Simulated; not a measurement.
# The 2H-WSSe bilayer (2H stacking) between two gates, part 2 of 2

How do the bands of the 2H-WSSe bilayer (2H stacking) follow a displacement field between two gates?

Plane-wave DFT, PBE-D3(BJ), built-in PAW (the session's first sound run).

So far, gap along the path (eV): step 3 (gated layer, displacement field 0, start network) 1.01; step 4 (displacement field 0.905 V/nm) 0.951; step 5 (displacement field 1.81 V/nm) 0.888; step 6 (displacement field 2.71 V/nm) 0.822; step 7 (displacement field 3.62 V/nm) 0.754.

## Step 8: Gated layer, displacement field -1.81 V/nm (continued)

The density of states has structure finer than the step of the table below, so its rows give means over 0.2 eV, whole bins alone (the curve runs from -3 to 2.23 eV). Peaks (eV: height): -2.88: 8.68, -2.37: 7.94, -1.92: 8.16, 1.42: 9.29, 1.86: 11.2, 2.04: 10.3, 2.13: 9.10.

Density of states against energy, zero at the Fermi level of the run, which the smearing sets inside the gap; means over each step:

energy (eV), density of states (states/eV a cell) and a bar:
```
     -2.8        6.3 ##########################
     -2.6        5.3 ######################
     -2.4        5.5 #######################
     -2.2        3.4 ##############
     -2.0        4.9 ####################
     -1.8        4.1 #################
     -1.6        3.3 ##############
     -1.4        4.6 ###################
     -1.2        3.2 #############
     -1.0        1.5 ######
     -0.8        0.9 ####
     -0.6        0.3 #
     -0.4        0.0 
     -0.2        0.0 
      0.0        0.0 
      0.2        0.0 
      0.4        0.0 
      0.6        0.8 ###
      0.8        2.5 ##########
      1.0        2.7 ###########
      1.2        2.8 ############
      1.4        7.2 ##############################
      1.6        5.9 ########################
      1.8        7.1 #############################
      2.0        7.3 ##############################
```

The gap, the smaller of path and mesh, is 1.116 eV.

## Step 9: The series together

This step: plane-wave DFT, PBE-D3(BJ), built-in PAW; response to a displacement field between two gates.

The potential behind each gate is read from every run and counted from the uncharged case.

Numbers from this step:

```yaml
electrostatic_distance_between_the_gates: 8.787 Å
geometric_distance_between_the_gates: 19.50 Å
```

Electron's potential behind the upper gate less behind the lower, less the value without field. Step of the electron's potential energy between the gates against displacement field D/eps0:

```tsv
displacement field D/eps0 (V/nm)	step of the electron's potential energy between the gates (eV)
-1.81	-1.59
0.00	0
0.90	0.796
1.81	1.59
2.71	2.38
3.62	3.18
```

The smaller of the gaps on the path and on the k-mesh, counted as 0 under 0.03 eV. The gap by displacement field D/eps0:

```tsv
displacement field D/eps0 (V/nm)	gap (eV)
-1.81	1.12
0.00	1.01
0.90	0.951
1.81	0.888
2.71	0.822
3.62	0.754
```

By hand: 3.62 V/nm over the 19.50 Å between the sheets would give 7.06 V in vacuum; the run has 3.18 V, as over 8.78 Å.

## Step 10: The same run with other settings

This step: plane-wave DFT, PBE-D3(BJ), built-in PAW, but for the change named below.

A run with a changed input: it repeats the earlier run at 0.905 V/nm with scf.lower_state_search to light, basis.xc_grid to 4 and hamiltonian.xc from pbe to r2scan.

File input.yaml:

```yaml
crystal:
  lattice:
    - [3.2182606269, 0.0, 0.0]
    - [-1.6091303135, 2.7870954589, 0.0]
    - [0.0, 0.0, 49.8011797116]
  atoms:
    - { symbol: Se, position: [0.3333333333, 0.6666666667, 0.4046088891] }
    - { symbol: W, position: [0.0, 0.0, 0.4391213621] }
    - { symbol: S, position: [0.3333333333, 0.6666666667, 0.470077741] }
    - { symbol: Se, position: [0.0, 0.0, 0.5299035754] }
    - { symbol: W, position: [0.3333333333, 0.6666666667, 0.5643994067] }
    - { symbol: S, position: [0.0, 0.0, 0.5953911109] }
  periodic: [true, true, false]
  symmetry: { detect: true }
kpoints:
  mp_grid: { grid: [24, 24, 1] }
  band_path:
    path: [[0, 0, 0], [0.5, 0, 0], [0.33333333, 0.33333333, 0], [0, 0, 0]]
    npoints: 16
hamiltonian:
  xc: r2scan
  dispersion: d3bj
scf:
  occupations: { method: fermi_dirac, width: 0.02585 }
  convergence: { dr2_threshold: 1.0e-10 }
  lower_state_search: light
output:
  forces: true
  eigenvalues: true
  write_potential: true
  write_density: true
  volumetric_format: npy
external_charges:
  - { charge: 0, barrier: 10, axis: 3, height: 33.151, sigma: 0.25 }
  - { charge: -0.004485, axis: 3, height: 34.651, sigma: 0.5 }
  - { charge: 0, barrier: 10, axis: 3, height: 16.65, sigma: 0.25 }
  - { charge: 0.004485, axis: 3, height: 15.15, sigma: 0.5 }
basis:
  xc_grid: 4
```

The run is started by

```
$ dft run input.yaml --threads 4 --pin off --max-ram 8192MiB --backend cpu --events-out ev --progress --plain --runs-dir out
```

It took 2.5 min on 4 threads of Arm Neoverse V1, shared host; peak memory 2.2 GiB.

Numbers from this step:

* gap on the k-mesh: 1.073 eV
* gap along the path: 1.073 eV
* smallest direct gap along the path: 1.217 eV
* gap, the smaller of path and mesh: 1.073 eV
* potential beyond the upper barrier and gate, less the barrier, from the Fermi level: 5.702 eV

Electronic bands along the path, in eV, zero at the Fermi level of the run, which the smearing sets inside the gap:

```tsv
point	band 33	band 34	band 35	band 36	band 37	band 38	band 39	band 40
Γ	-1.91	-1.91	-1.27	-0.52	1.79	1.79	2.00	2.00
halfway	-2.48	-2.28	-2.16	-1.48	0.86	1.31	1.64	2.06
M	-2.43	-2.35	-1.68	-1.60	1.55	1.83	2.29	2.60
halfway	-3.43	-2.95	-1.76	-1.01	1.20	1.92	2.16	2.34
K	-3.72	-3.13	-1.37	-0.63	0.58	1.33	1.76	2.64
halfway	-2.77	-2.16	-2.11	-1.37	0.56	1.32	1.44	1.97
Γ	-1.91	-1.91	-1.27	-0.52	1.79	1.79	2.00	2.00
```

Force by atom:

```tsv
atom	x (eV/Å)	y (eV/Å)	z (eV/Å)	size
Se1	0.000	0.000	0.299	0.299
W2	0.000	0.000	-0.141	0.141
S3	0.000	0.000	-0.263	0.263
Se4	0.000	0.000	0.369	0.369
W5	0.000	0.000	-0.059	0.059
S6	0.000	0.000	-0.202	0.202
```

```tsv
quantity	this run	earlier run	difference
gap along the path (eV)	1.073	0.9510	0.12
smallest direct gap along the path (eV)	1.217	1.113	0.10
gap on the k-mesh (eV)	1.073	0.9510	0.12
potential beyond the upper barrier and gate, less the barrier, from the Fermi level (eV)	5.702	5.572	0.13
```

What moves beyond 0.01 in its unit (for the dipole 0.5 % and 5e-5 e·Å): potential beyond the upper barrier and gate, less the barrier, from the Fermi level (+0.13 eV), gap along the path (+0.122 eV), gap on the k-mesh (+0.122 eV) and smallest direct gap along the path (+0.105 eV).

## Step 11: Results

| Quantity | Value |
| --- | --- |
| gap with uncharged gates | 1.01 eV |
| electrostatic distance between the gates | 8.79 Å |
| geometric distance between the gates | 19.5 Å |
| gap at 3.62 V/nm | 0.754 eV |

In words: The gap goes from 1.01 to 0.75 eV at 3.6 V/nm. The layers screen the field: the voltage is that of a vacuum gap 10.7 Å narrower than the real distance. The gates are charged sheets behind model barriers, not atoms. Gaps are the smaller of those on the path and on the mesh; band edges between these points would make them smaller still. Spin-orbit coupling is left out, which matters for the bands of elements this heavy.

[Logs are printed without paths, hosts, clocks, repeated set-up lines and the standing remarks that a program may print on its own settings, such as how far it seeks lower states.]

[Hosts, paths, dates, database ids (printed as entryN), source tags and the programs' standing remarks are cut or masked in the printed files.]

[Maps of the electrostatic potential energy from the program leave out the sawtooth potential of an applied field or a dipole correction, so their vacuum need not be flat; planar profiles and work functions include it.]

[The density of states shown here was stored with 400 of the rows of the run's finer table, so its peaks can read low, often by over a quarter, or be missed, and its means over a window can be off by a tenth or more.]
